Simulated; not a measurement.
# SrVO3 (Pm-3m): Hubbard U and Hund's J by constrained RPA

Aim: U, U′ and J for the V t2g shell of SrVO3 (Pm-3m).

Main program and level: unnamed code; non-magnetic LDA, then constrained RPA, plane waves, PAW.

## (1) The structure

It takes space group Pm-3m (No. 221, cubic). Conventional cell: a = 3.842 Å, b = 3.842 Å, c = 3.842 Å, α = 90.00°, β = 90.00°, γ = 90.00°. Sr has 12 O at 2.72 Å nearest. V has 6 O at 1.92 Å nearest. O has 2 V at 1.92 Å and 4 Sr at 2.72 Å nearest. Farther neighbours and most contacts between anions are not listed.

 The program's search for lower electronic states was switched off, so nothing shows that the state found is the lowest. The default PAW set here is soft_2. Its files were made with PBE.

## (2) LDA bands and orbital weights

This step: DFT, LDA, plane waves, PAW.

input.yaml

```yaml
crystal:
  lattice:
    - [0.0, -3.842, 0.0]
    - [0.0, 0.0, 3.842]
    - [-3.842, 0.0, 0.0]
  atoms:
    - { symbol: Sr, position: [0.0, 0.0, 0.0] }
    - { symbol: V, position: [0.5, 0.5, 0.5] }
    - { symbol: O, position: [0.5, 0.5, 0.0] }
    - { symbol: O, position: [0.5, 0.0, 0.5] }
    - { symbol: O, position: [0.0, 0.5, 0.5] }
kpoints:
  mp_grid: { grid: [8, 8, 8] }
  band_path:
    path:
      - [[0.0, 0.0, 0.0], [0.0, 0.5, 0.0], [0.5, 0.5, 0.0], [0.0, 0.0, 0.0], [0.5, 0.5, 0.5], [0.0, 0.5, 0.0]]
      - [[0.5, 0.5, 0.5], [0.5, 0.5, 0.0]]
    npoints: 10
hamiltonian:
  xc: lda
scf:
  occupations: { method: gaussian, width: 0.08 }
  n_extra_bands: 19
  max_iter: 150
  lower_state_search: "off"
output:
  eigenvalues: true
  fatbands: true
  write_density: true
  write_potential: true
  elf: true
  volumetric_format: npy
```

On the command line:

```console
dft run input.yaml --threads 16 --pin off --max-ram 36864MiB --backend cpu --events-out ev --progress --plain --runs-dir out
```

Numbers of over 12 decimals in the logs are rounded to 6 here.

Log:

```text
scf.n_extra_bands = 19 over 21 filled bands (N_el = 41.0): the run solves 40 bands
Engine: dft, x86_64-unknown-linux-gnu
Pseudopotentials: kind: paw
Pseudopotential: Sr, paw, valence charge 10, recommended cutoff 420 eV (normal), Sr.paw
Pseudopotential: V, paw, valence charge 13, recommended cutoff 420 eV (normal), V.paw
Pseudopotential: O, paw, valence charge 6, recommended cutoff 420 eV (normal), O.paw
Functional definition: SPW92
  exchange = slater_x
  correlation = pw_c
Crystal: 5 atoms, lattice volume = 56.712 Å³
Basis set: ecut = 420 eV, 1141 PW (Γ)
Bands: 40, of which v1, the nominal top of the filled ones, is band 21 counted from 1 (20 counted from 0)
Symmetry: 48 space group operations
Space group: Pm-3m (ITA 221), of the structure as read, at distance tolerance 3.8e-5 Å
k-points: 35 of 512
Non-local potential: Sr, projectors of the file, l = 0: 3, l = 1: 2, l = 2: 2
Non-local potential: V, projectors of the file, l = 0: 3, l = 1: 2, l = 2: 3, l = 3: 1
Non-local potential: O, projectors of the file, l = 0: 2, l = 1: 2, l = 2: 1
PAW form: soft (Blöchl's): semilocal exchange-correlation on the pseudo side does not see the compensation charge
PAW frozen core: Sr, regenerated for the run's functional, and the local potential with it (the file was generated under x = pbe(κ = 0.804, μ = 0.219515), c = pbe(β = 0.066725))
PAW frozen core: V, regenerated for the run's functional, and the local potential with it (the file was generated under x = pbe(κ = 0.804, μ = 0.219515), c = pbe(β = 0.066725))
PAW frozen core: O, regenerated for the run's functional, and the local potential with it (the file was generated under x = pbe(κ = 0.804, μ = 0.219515), c = pbe(β = 0.066725))
PAW one-centre angular grid: Sr, 110 points (default); XC on 64 Gauss nodes
PAW one-centre angular grid: V, 590 points (default); XC on 64 Gauss nodes
PAW one-centre angular grid: O, 110 points (default); XC on 64 Gauss nodes
Initial density: superposition of atomic densities (neutral atoms: chi_scale 0, normalization atom), corrected by the library's trained network
Initial wavefunctions: pseudopotential atomic-orbital guess
Functional: x = slater, c = lda
SCF iter   1: F=—  HF=-7977.629919 eV  |F-HF|=—  |Δ(HF+E_count)|=         —  Δρ=2.00e-2  dr2=2.11e-1  ethr=1.77e-3  ⟨swp⟩=7.6  Hψ=6929  notcnv=0  defer=258
preconditioner: auto → Kerker (q_TF=auto, 2.585 Å⁻¹)  [metal: Δε(μ)=0.073 eV  Ē_g=18.998 eV  σ=0.080 eV  W_gap=0.48  n_scr=18 (ndim 8)  ℏωp=27.5 eV  f_vac=0.000  D(μ)=3.25/eV (n_scr^D=26)]
SCF iter   2: F=—  HF=-7977.598606 eV  |F-HF|=—  |Δ(HF+E_count)|=   3.13e-2  Δρ=1.12e-2  dr2=7.37e-2  ethr=5.14e-4  ⟨swp⟩=2.0  Hψ=1837  notcnv=0  defer=336
SCF iter   3: F=—  HF=-7977.583765 eV  |F-HF|=—  |Δ(HF+E_count)|=   1.48e-2  Δρ=1.92e-3  dr2=8.61e-4  ethr=1.80e-4  ⟨swp⟩=2.0  Hψ=1470  notcnv=0  defer=336
SCF iter   4: F=—  HF=-7977.583570 eV  |F-HF|=—  |Δ(HF+E_count)|=   1.96e-4  Δρ=7.73e-4  dr2=3.62e-4  ethr=2.10e-6  ⟨swp⟩=2.0  Hψ=1499  notcnv=0  defer=336
SCF iter   5: F=—  HF=-7977.583482 eV  |F-HF|=—  |Δ(HF+E_count)|=   8.77e-5  Δρ=1.98e-4  dr2=4.14e-5  ethr=8.82e-7  ⟨swp⟩=2.2  Hψ=1281  notcnv=0  defer=336
SCF iter   6: F=—  HF=-7977.583470 eV  |F-HF|=—  |Δ(HF+E_count)|=   1.24e-5  Δρ=8.57e-5  dr2=7.24e-6  ethr=1.01e-7  ⟨swp⟩=1.8  Hψ=1123  notcnv=0  defer=336
SCF iter   7: F=—  HF=-7977.583467 eV  |F-HF|=—  |Δ(HF+E_count)|=   2.65e-6  Δρ=1.36e-5  dr2=1.46e-7  ethr=1.77e-8  ⟨swp⟩=2.0  Hψ=1284  notcnv=0  defer=336
SCF iter   8: F=-7977.583467 eV  HF=-7977.583467 eV  |F-HF|=6.03e-9  |Δ(HF+E_count)|=   4.21e-8  Δρ=3.58e-6  dr2=8.45e-9  ethr=2.44e-10  ⟨swp⟩=11.1  Hψ=6926  notcnv=0
SCF 1 converged in 8 iterations: F = -7977.583467 eV  dr2 = 8.45e-9
  greatest PAW one-centre occupation: 1.000 electrons in one spin orbital (limit 2), on the V atom at site 1 (counted from 0), in its partial waves of l = 0
NSCF: frozen V_eff on 62 k-points
SCF converged after 8 iterations
Free energy (F): -7977.583467 eV
Harris-Foulkes:  -7977.583467 eV  (|F-HF|=6.03e-9)
Internal energy: -7977.573352 eV  (E = F + TS)
E sigma→0 (E₀):  -7977.578409 eV
Entropy (-TS):   -0.010115 eV (-2.023 meV/atom)
Fermi energy:    12.236160 eV
--- Per-component energies (eV) ---
  E_band       = -231.164050
  E_kinetic    = 1105.377639
  E_local      = -2645.980135  (includes V_loc(G=0)·N_el)
  E_nonlocal   = 309.400502
  E_hartree    = 977.853067
  E_xc         = -520.775620
  E_vxc        = -609.484094  (∫ρ·V_xc dr)
  E_paw        = -4096.220729  (= ΣΔE_a)
  E_vpaw       = -346.195448  (= ΣTr[D̂ρ^β])
  E_aug_tail   = 0.007766  (compensation charges beyond the density's cutoff)
  E_ewald      = -3108.166893
  E_core_change = 0.931050  (= ΣΔE_core)
  E_smearing   = -0.010115  (= −TS)
  E_closure    = -0.000000  (closes the sum)
  Σ components = -7977.583467   (vs F -7977.583467, Δ=0.00e0)
--- Band table (eV; the first three rows and the last of 35) ---
  k-point 0: bands = [... 17 lower, 9.7025, 9.7025, 9.7025, 11.1183, 11.1183, 11.1183, 13.4065, 13.4065, ... 15 higher]
  k-point 1: bands = [... 17 lower, 9.2042, 9.5711, 9.5711, 11.1363, 11.5267, 11.5267, 13.4112, 13.9113, ... 15 higher]
  k-point 2: bands = [... 17 lower, 8.3630, 9.4046, 9.4046, 11.1803, 12.2594, 12.2594, 13.4190, 14.7960, ... 15 higher]
  k-point 34: bands = [... 17 lower, 10.0843, 10.0843, 10.0843, 13.6595, 13.6595, 13.6595, 17.2862, 17.2862, ... 15 higher]
```

The job ended after 0.89 s (16 threads of Intel Xeon 6975P-C (Granite Rapids), shared host; peak memory 0.54 GiB; 7 s of CPU time).

In the SCF lines HF is the Harris–Foulkes energy and dr2 the Hartree energy of the density residual, in eV; the loop may stop once dr2 is under the threshold and the program's other checks hold. Hψ counts applications of the Hamiltonian.

The electronic bands at the labelled points (eV, zero at the Fermi level):

| point | band 17 | band 18 | band 19 | band 20 | band 21 | band 22 | band 23 | band 24 |
| --- | --- | --- | --- | --- | --- | --- | --- | --- |
| Γ | -3.39 | -2.53 | -2.53 | -2.53 | -1.12 | -1.12 | -1.12 | 1.17 |
| halfway | -3.89 | -3.87 | -2.83 | -2.83 | -1.06 | 0.02 | 0.02 | 1.18 |
| X | -4.72 | -4.28 | -2.99 | -2.99 | -0.99 | 0.85 | 0.85 | 1.19 |
| halfway | -4.11 | -3.75 | -3.69 | -2.84 | 0.04 | 0.84 | 0.91 | 1.97 |
| M | -4.26 | -3.75 | -3.75 | -2.24 | 0.83 | 0.83 | 1.18 | 2.20 |
| halfway | -3.96 | -3.56 | -3.44 | -2.93 | -0.04 | 0.10 | 0.33 | 1.84 |
| Γ | -3.39 | -2.53 | -2.53 | -2.53 | -1.12 | -1.12 | -1.12 | 1.17 |
| halfway | -5.25 | -3.13 | -3.13 | -2.81 | 0.37 | 0.45 | 0.45 | 3.43 |
| R | -6.05 | -2.15 | -2.15 | -2.15 | 1.42 | 1.42 | 1.42 | 5.05 |
| halfway | -5.13 | -3.16 | -3.00 | -2.72 | 0.52 | 0.98 | 1.01 | 3.40 |
| X | -4.72 | -4.28 | -2.99 | -2.99 | -0.99 | 0.85 | 0.85 | 1.19 |
| jump to R | -6.05 | -2.15 | -2.15 | -2.15 | 1.42 | 1.42 | 1.42 | 5.05 |
| halfway | -5.72 | -2.86 | -2.86 | -2.20 | 1.08 | 1.08 | 1.30 | 3.86 |
| M | -4.26 | -3.75 | -3.75 | -2.24 | 0.83 | 0.83 | 1.18 | 2.20 |

Of the projections kept (V 3d, O 2p), the largest for each band there; the rest of the weight can lie on other orbitals:

| point | band 17 | band 18 | band 19 | band 20 | band 21 | band 22 | band 23 | band 24 |
| --- | --- | --- | --- | --- | --- | --- | --- | --- |
| Γ | O 2p 0.99 | O 2p 0.98 | O 2p 0.98 | O 2p 0.98 | V 3d 0.98 | V 3d 0.98 | V 3d 0.98 | V 3d 0.82 |
| X | O 2p 0.70 | O 2p 0.92 | O 2p 0.97 | O 2p 0.97 | V 3d 1.00 | V 3d 0.71 | V 3d 0.71 | V 3d 0.85 |
| M | O 2p 0.95 | O 2p 0.95 | O 2p 0.95 | O 2p 0.99 | V 3d 0.73 | V 3d 0.73 | V 3d 0.73 | V 3d 0.75 |
| Γ | O 2p 0.99 | O 2p 0.98 | O 2p 0.98 | O 2p 0.98 | V 3d 0.98 | V 3d 0.98 | V 3d 0.98 | V 3d 0.82 |
| R | O 2p 0.67 | O 2p 1.00 | O 2p 1.00 | O 2p 1.00 | V 3d 0.71 | V 3d 0.71 | V 3d 0.71 | - |
| X | O 2p 0.70 | O 2p 0.92 | O 2p 0.97 | O 2p 0.97 | V 3d 1.00 | V 3d 0.71 | V 3d 0.71 | V 3d 0.85 |

Valence density in the ac plane at fractional y = 0.500, with atoms of V and O within 0.2 Å of it. It is the smooth field of the valence electrons, not physical close to the nuclei.

Ten even steps from '_' (0 e/Å³) to '@' (15 e/Å³), each cell a mean:
```
__________..----::..________
____________..::..__________
____________________________
____________________________
..__________..::..________..
--::..____::++**==..____..::
==--..____--%%@@**::____::--
--::..____::**%%++..____..--
....______..::--::________..
____________________________
____________________________
____________......__________
__________..::--::__________
__________..--==--..________
```
Columns run along a (3.8 Å), rows up along c (3.8 Å). Atoms in or near the plane, at fractional coordinates: V at (0.50, 0.50), O at (0.50, 0.00), O at (0.00, 0.50).

ELF in the ac plane at fractional y = 0.500, with atoms of V and O within 0.2 Å of it. It is the smooth field of the valence electrons, not physical close to the nuclei.

Ten even steps from '_' (0.02) to '@' (0.81), each cell a mean:
```
____..++%%@@%%**%%@@%%--____
______::##@@@@@@@@@@++::____
==--....--++******==::..::--
%%##==......::::::....::++%%
@@@@%%--..==****++::..==@@@@
##@@@@==::##@@@@@@++::**@@%%
--##@@==--%%@@%%@@**::**@@**
**%%@@==::##@@@@@@**::**@@%%
@@@@%%--..++##%%##==..++@@@@
@@%%++::....::--::....--##%%
++==::..::--======--....::++
....__::++%%@@@@@@%%==..__..
____..==%%@@%%##@@@@##--____
____..++@@@@**--##@@%%==____
```
Columns run along a (3.8 Å), rows up along c (3.8 Å). Atoms in or near the plane, at fractional coordinates: V at (0.50, 0.50), O at (0.50, 0.00), O at (0.00, 0.50).

## (3) Constrained RPA: V t2g, bands v1 to c2, 4×4×4 mesh, medium accuracy

Constrained RPA screens the interaction with every transition except those inside the target bands, which a later many-body model would treat itself.

This step: constrained RPA on LDA, plane waves, PAW.

input.yaml, the sections that differ from step 2:

```yaml
kpoints:
  mp_grid: { grid: [8, 8, 8] }
output:
  crpa:
    kmesh: [4, 4, 4]
    target_bands: [v1, c2]
    projections: [{ species: V, l: d, shell: 3, orbitals: [dxz, dyz, dxy] }]
  local_orbitals:
    kmesh: [8, 8, 8]
    orbitals: [{ species: V, l: d, shell: 3, orbitals: [dxz, dyz, dxy] }]
    window: { bands: [v1, c2] }
    seedname: lo
# crystal, hamiltonian, scf: as in step 2
```

Log:

```text
[...]
Crystal: 5 atoms, lattice volume = 56.712 Å³
Basis set: ecut = 420 eV, 1141 PW (Γ)
Bands: 40, of which v1, the nominal top of the filled ones, is band 21 counted from 1 (20 counted from 0)
Symmetry: 48 space group operations
[...]
k-points: 35 of 512
[...]
SCF iter   1: F=—  HF=-7977.629916 eV  |F-HF|=—  |Δ(HF+E_count)|=         —  Δρ=2.00e-2  dr2=2.11e-1  ethr=1.77e-3  ⟨swp⟩=7.6  Hψ=6929  notcnv=0  defer=258
[...]
SCF iter   8: F=-7977.583467 eV  HF=-7977.583467 eV  |F-HF|=6.05e-9  |Δ(HF+E_count)|=   4.22e-8  Δρ=3.58e-6  dr2=8.46e-9  ethr=2.44e-10  ⟨swp⟩=11.1  Hψ=6905  notcnv=0
SCF 1 converged in 8 iterations: F = -7977.583467 eV  dr2 = 8.46e-9
[...]
NSCF: frozen V_eff on 38 k-points
[...]
cRPA screening: q 1/64
cRPA screening: q 2/64
cRPA screening: q 8/64 (q-point 3)
cRPA screening: q 11/64 (q-point 6)
cRPA screening: q 23/64 (q-point 7)
cRPA screening: q 35/64 (q-point 11)
cRPA screening: q 38/64 (q-point 22)
cRPA screening: q 46/64 (q-point 23)
cRPA screening: q 58/64 (q-point 27)
cRPA screening: q 64/64 (q-point 43)
SCF converged after 8 iterations
Free energy (F): -7977.583467 eV
[...]
Internal energy: -7977.573352 eV  (E = F + TS)
E sigma→0 (E₀):  -7977.578409 eV
Entropy (-TS):   -0.010115 eV (-2.023 meV/atom)
Fermi energy:    12.236160 eV
[...]
--- Band table (eV; the first three rows and the last of 35) ---
  k-point 0: bands = [... 17 lower, 9.7025, 9.7025, 9.7025, 11.1183, 11.1183, 11.1183, 13.4065, 13.4065, ... 15 higher]
  k-point 1: bands = [... 17 lower, 9.2042, 9.5711, 9.5711, 11.1363, 11.5267, 11.5267, 13.4112, 13.9113, ... 15 higher]
  k-point 2: bands = [... 17 lower, 8.3630, 9.4046, 9.4046, 11.1803, 12.2594, 12.2594, 13.4190, 14.7960, ... 15 higher]
  k-point 34: bands = [... 17 lower, 10.0843, 10.0843, 10.0843, 13.6595, 13.6595, 13.6595, 17.2862, 17.2862, ... 15 higher]
--- cRPA (band scheme, projected local orbitals): target bands 21..23 (1-based), 3 Wannier function(s), 4×4×4 mesh, 46 bands' worth read of 51 solved, ecut_chi 136.0 eV, v(q+G=0) probe_charge, pair densities all_electron ---
  bands read: the sum over 46 bands ends inside a degenerate multiplet in 16 slots, whose members it reads at an even weight; the widest, k=0: bands 45 to 47 (counted from 1) at 2/3 each
  χ-basis size per q: N_G = 196..216
  window electrons = 1.0000, filled by tetrahedron_uncorrected; constrained ε̄⁻¹(q = 0, 0) head = 0.159763; min gauge Gram eig = 0.7082
  Kanamori averages over each shell's own Wannier functions (sites counted from 0, functions from 1):
    Site 1, 3D, 3 of 5 d orbitals (Wannier functions 1, 2, 3; wannier90's mr 2, 3, 5):
      screened: U = 3.2096 eV, U' = 2.3536 eV, J = 0.4086 eV
      screened, to within: U = 4.8e-3 eV, U' = 4.8e-3 eV, J = 6.6e-4 eV
      bare: V = 16.1752 eV, V' = 14.9858 eV, J = 0.5565 eV
  Hermiticity witness max|P − P†| over intra, direct and exchange elements: 5.33e-15 eV (screened), 1.70e-19 eV (bare)
  Reality witness max|Im| over intra, direct and exchange elements: 4.58e-20 eV (screened), 1.16e-19 eV (bare)
```

It took 6.4 s on 16 threads; peak memory 0.76 GiB.

This step gave:

```yaml
u: 3.210 eV
u_prime_inter_orbital: 2.354 eV
j: 0.4086 eV
bare_v: 16.18 eV
bare_j: 0.5565 eV
stated_bound_on_u: 0.004755 eV
u_over_bare_v: 0.1984
electrons_in_the_window: 1.000
head_of_the_constrained_inverse_dielectric_matrix: 0.1598
least_eigenvalue_of_the_projection_s_overlap: 0.7082
target_functions: 3
bands_in_the_sums: 46
r_m_s_miss_of_the_model_bands: 0.001112 eV
width_of_the_target_bands: 2.541 eV
weight_of_the_projected_orbitals_in_the_window: 0.7816
```

On the V t2g shell, screening brings the on-site interaction from 16.2 eV down to U = 3.21 eV.

Kanamori averages over each shell's functions. Crpa shells, by row:

| site | element | shell | orbitals | U (eV) | U' (eV) | J (eV) | bare V (eV) | bare V' (eV) | bare J (eV) | bound on U (eV) |
| --- | --- | --- | --- | --- | --- | --- | --- | --- | --- | --- |
| 2 | V | 3D | 3 | 3.21 | 2.354 | 0.4086 | 16.18 | 14.99 | 0.5565 | 0.004755 |

Density-density elements U_iijj, eV. U matrix, by row:

| orbital | V2 dxz | V2 dyz | V2 dxy |
| --- | --- | --- | --- |
| V2 dxz | 3.21 | 2.354 | 2.354 |
| V2 dyz | 2.354 | 3.21 | 2.354 |
| V2 dxy | 2.354 | 2.354 | 3.21 |

Exchange elements U_ijji, eV. J matrix, by row:

| orbital | V2 dxz | V2 dyz | V2 dxy |
| --- | --- | --- | --- |
| V2 dxz | - | 0.409 | 0.409 |
| V2 dyz | 0.409 | - | 0.409 |
| V2 dxy | 0.409 | 0.409 | - |

Projected local orbitals of the target window. The electronic bands at the labelled points (eV, zero at the Fermi level; # counts the bands kept):

| point | #1 | #2 | #3 |
| --- | --- | --- | --- |
| Γ | -1.12 | -1.12 | -1.12 |
| halfway | -1.06 | 0.02 | 0.02 |
| X | -0.99 | 0.85 | 0.85 |
| halfway | 0.04 | 0.84 | 0.91 |
| M | 0.83 | 0.83 | 1.18 |
| halfway | -0.04 | 0.10 | 0.33 |
| Γ | -1.12 | -1.12 | -1.12 |
| halfway | 0.37 | 0.45 | 0.45 |
| R | 1.42 | 1.42 | 1.42 |
| halfway | 0.52 | 0.98 | 1.01 |
| X | -0.99 | 0.85 | 0.85 |
| jump to R | 1.42 | 1.42 | 1.42 |
| halfway | 1.08 | 1.08 | 1.30 |
| M | 0.83 | 0.83 | 1.18 |

The same for Kohn-Sham, solved directly:

| point | #1 | #2 | #3 |
| --- | --- | --- | --- |
| Γ | -1.12 | -1.12 | -1.12 |
| X | -0.99 | 0.85 | 0.85 |
| M | 0.83 | 0.83 | 1.18 |
| Γ | -1.12 | -1.12 | -1.12 |
| R | 1.42 | 1.42 | 1.42 |
| X | -0.99 | 0.85 | 0.85 |
| R | 1.42 | 1.42 | 1.42 |
| M | 0.83 | 0.83 | 1.18 |

The first set of electronic bands as a text plot (rows in eV):

```
    1.4 |                                    *****        ***
    1.3 |                                   *    **        * **
    1.2 |             ***                         **        *  **
    1.1 |            *   *                 *      ***        *
    0.9 |           *                      *        **        *
    0.8 |      ********** *                        *  ****     **
    0.7 |             *  *               **
    0.6 |                * **
    0.5 |     *      *    *                         *
    0.4 |                               *
    0.3 |    *      *      ***
    0.2 |                  **                        *
    0.1 |                    *         *
    0.0 |   *                **        *
   -0.1 |
   -0.2 |          *          *      **               *
   -0.3 |                     **     **
   -0.4 |
   -0.5 |  *      *            *                       *
   -0.6 |                      **   *
   -0.7 |                           *
   -0.9 | *                     *                       *
   -1.0 |      ***               * *                     *
   -1.1 |******                  **
         Γ      X      M          Γ            R        X|R     M
```

Onsite levels, by row:

| orbital | level less Fermi level (eV) |
| --- | --- |
| V2 dxz | 0.4827 |
| V2 dyz | 0.4827 |
| V2 dxy | 0.4827 |

Largest distinct elements between sites. Hoppings, by row:

| from | to | cell | distance (Å) | t (eV) |
| --- | --- | --- | --- | --- |
| V2 dxy | V2 dxy | 0 0 1 | 3.842 | -0.2655 |
| V2 dyz | V2 dyz | -1 1 0 | 5.433 | -0.0868 |
| V2 dxz | V2 dxz | 1 0 0 | 3.842 | -0.0291 |
| V2 dxy | V2 dxy | -1 0 2 | 8.591 | -0.0116 |
| V2 dxz | V2 dxy | -1 1 0 | 5.433 | 0.0093 |
| V2 dxz | V2 dxz | 0 0 -2 | 7.684 | 0.008 |
| V2 dyz | V2 dyz | -2 -2 0 | 10.87 | -0.0076 |
| V2 dxy | V2 dxy | 1 -1 0 | 5.433 | 0.0064 |
| V2 dyz | V2 dyz | 1 1 1 | 6.655 | -0.0061 |
| V2 dyz | V2 dxy | 1 1 1 | 6.655 | -0.0038 |
| V2 dxy | V2 dxy | 2 -1 0 | 8.591 | 0.0034 |
| V2 dyz | V2 dyz | 3 2 0 | 13.85 | -0.0018 |

(Continued in part 2 of 2.)

[Paths, hosts, dates, memory and timing lines, banners, echoed tables and standing remarks are left out of the program output.]

[Logs are printed without paths, hosts, clocks, repeated set-up lines and the standing remarks that a program may print on its own settings, such as how far it seeks lower states.]

[Runs of the session that timed out or met a known fault of the program may be left out.]

[Hosts, paths, dates, database ids (printed as entryN), source tags and the programs' standing remarks are cut or masked in the printed files.]
